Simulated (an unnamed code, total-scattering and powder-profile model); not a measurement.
# Local structure from G(r)

The sample is crystalline Mn4P. Simulated PDF in the usual small-box form: Gaussian pair peaks weighted by bi bj/⟨b⟩² (atomic numbers for X-rays), the baseline −4πρ₀r, resolution damping and a Fourier cut at Qmax. Settings: neutron weights, Uiso Mn 0.0047, P 0.005 Å², Qmax 16 Å⁻¹, Qdamp 0.02 Å⁻¹, Qbroad 0.017 Å⁻¹, δ₂ 2 Å², r up to 8.0 Å.

```text
 0.90   1.41   1.00  -2.46   1.10  -3.75   1.20   0.27
 1.30   1.01   1.40  -3.73   1.50  -4.32   1.60   0.84
 1.70   0.71   1.80  -5.68   1.90  -5.01   2.00   2.96
 2.10   0.05   2.20 -15.49   2.30 -16.38   2.40  12.40
 2.50  43.87   2.60  43.71   2.70  16.55   2.80  -5.53
 2.90  -7.40   3.00  -1.26   3.10  -0.83   3.20  -5.53
 3.30  -8.71   3.40  -7.47   3.50  -3.31   3.60   0.18
 3.70   0.43   3.80  -1.76   3.90  -4.93   4.00  -9.64
 4.10 -13.18   4.20  -7.18   4.30  10.15   4.40  24.75
 4.50  21.35   4.60   3.92   4.70  -9.91   4.80 -10.51
 4.90  -1.73   5.00   9.34   5.10  15.77   5.20  10.45
 5.30  -4.70   5.40 -14.91   5.50 -10.02   5.60   0.67
 5.70   2.51   5.80  -3.61   5.90  -6.60   6.00  -3.66
 6.10  -1.00   6.20  -2.81   6.30  -8.92   6.40 -15.93
 6.50 -14.50   6.60   2.30   6.70  22.80   6.80  25.14
 6.90   8.36   7.00  -4.72   7.10  -3.24   7.20  -2.89
 7.30 -12.92   7.40 -16.21   7.50  -0.72   7.60  14.59
 7.70   8.69   7.80  -7.84   7.90 -12.56   8.00  -6.49
```
(pairs of r in Å and G in Å⁻²)

Q: Which pairs make the first peaks, at what distances and how many?

| maximum (Å) | G (Å⁻²) | heaviest pairs near it |
| --- | --- | --- |
| 2.55 | 48.6 | Mn–Mn 2.443 to 2.557 Å, 10.5 per Mn on average; Mn–P 2.353 Å, 1.5 per Mn on average (negative weight); P–P 2.557 Å, 6 per P on average |
| 3.66 | 0.7 | Mn–Mn 3.536 to 3.575 Å, 4.5 per Mn on average |

Weights bi bj/⟨b⟩² an atom pair: Mn–Mn 3.63, Mn–P -4.99, P–P 6.86.

Pairs of Mn with the other elements have negative weight and lower G where they fall.

Below the shortest distance G follows −4πρ₀r with ρ₀ = 0.0922 Å⁻³, a slope of -1.159 Å⁻³. The cut at Qmax adds ripples of period 2π/Qmax = 0.39 Å.

The structure:

Space group R-3m (no. 166), a = 2.5570 Å, c = 28.7220 Å.

```csv
site,atom,x,y,z
6c,Mn,2/3,1/3,0.7305
6c,Mn,0,0,0.7982
3a,P,0,0,0
```

A made-up structure: cell and coordinates come from a PBE relaxation of a made-up starting structure.

Cost of the run (unnamed code, cell relaxation, PBE, spin-polarised, Mn4P, 5 atoms, k-mesh 11×11×11, cutoff 420 eV): 5.7 min of wall time on 4 threads of Arm Neoverse V1, shared host.

[Logs are printed without paths, hosts, clocks, repeated set-up lines and the standing remarks that a program may print on its own settings, such as how far it seeks lower states.]

[A formula made up here can match a known compound.]
